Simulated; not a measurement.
Computed results, one entry a study.

```
Effective band structure of Ce3NO2 (O on 67 % of the N sites, one arrangement)
1.0
     2.48873   -2.48873   -4.97746
     2.48873    4.97746    2.48873
     2.48873   -2.48873    4.97746
Ce O N
6 4 2
Direct
  0.66750 0.33557 0.99597
  0.50269 0.00000 0.50136
  0.83250 0.66443 0.50403
  0.99731 0.00000 0.99864
  0.33193 0.66443 0.99597
  0.16807 0.33557 0.50403
  0.75000 0.00000 0.25000
  0.07934 0.65869 0.25000
  0.42066 0.34131 0.25000
  0.25000 0.00000 0.75000
  0.58404 0.66809 0.75000
  0.91596 0.33191 0.75000
# method: DFT, PBE+U, plane-wave PAW, default files, scalar-relativistic
# program: unnamed code
# settings of one run: cutoff 420 eV, 6×6×6 k-mesh, Fermi-Dirac occupations, smearing width 0.05 eV, collinear spin, photon energies (21.2, 40.8, 60, 1486.7, 5950) eV, gaussian fwhm 0.6 eV, lorentzian fwhm at zero 0.1 eV, lorentzian slope 0.08 eV per eV, sample temperature 300 K, light unpolarised, analyser angle 54.7 deg from the beam (unpolarised) or the polarisation (linear), emission gaussian fwhm 0.3 eV, DOS method Gaussian, spectral half width 0.08 eV, supercell matrix ([-2, 0, 1], [1, 0, 1], [0, 2, -1]), paw, starting moments 1 1 1 1 1 1 0 0 0 0 0 0 μB
# cost: 3 runs, 30 min in all on 8 threads of Arm Neoverse N1, shared host (the runs of this entry)
# notes: The structure was built from a prototype and need not be the compound’s stable phase. In doubt: a part-filled 4f shell, where there is one, can sit in one of many states, so energies may not be the lowest and differences between runs may mislead; derivatives with an open 4f shell can jump between states, which bears on forces and vibrations. The run is spin-polarised, with a total moment of 5.96 μB a cell (absolute 6.27). The program’s warnings: filled band counts differ across k points, given moment on shells and gradients without spin orbit. At 1486.7 eV the valence spectrum has its highest listed peaks within 13 eV at 0.3 eV (Ce 5d), 2.2 eV (Ce 4f), 5.3 eV (Ce 5d) and 12.6 eV (mixed, N 2s leading), and the deeper Ce 5p line at 17.1 eV is higher still (without the spin–orbit splitting that a measurement shows). [rest of the remark cut]
# least gap of the main run, on its meshes and path: under 0.05 eV or none
# weight of the stored levels near the edges (6 eV each way at most) held by levels of under half a state: 48 %, in 25.8 levels a point
# strongest listed peak within 13 eV of the zero, at 1486.7 eV: 2.2 eV binding, mostly Ce 4f
# strongest listed peak within 13 eV of the zero, at 21.2 eV: 5.3 eV binding, mostly O 2p
# Ce 4f centre of the filled part: -2.52 eV (1.1 states an atom)
```

[Logs are printed without paths, hosts, clocks, repeated set-up lines and the standing remarks that a program may print on its own settings, such as how far it seeks lower states.]

[Hosts, paths, dates, database ids (printed as entryN), source tags and the programs' standing remarks are cut or masked in the printed files.]

[Maps of the electrostatic potential energy from the program leave out the sawtooth potential of an applied field or a dipole correction, so their vacuum need not be flat; work functions include it.]
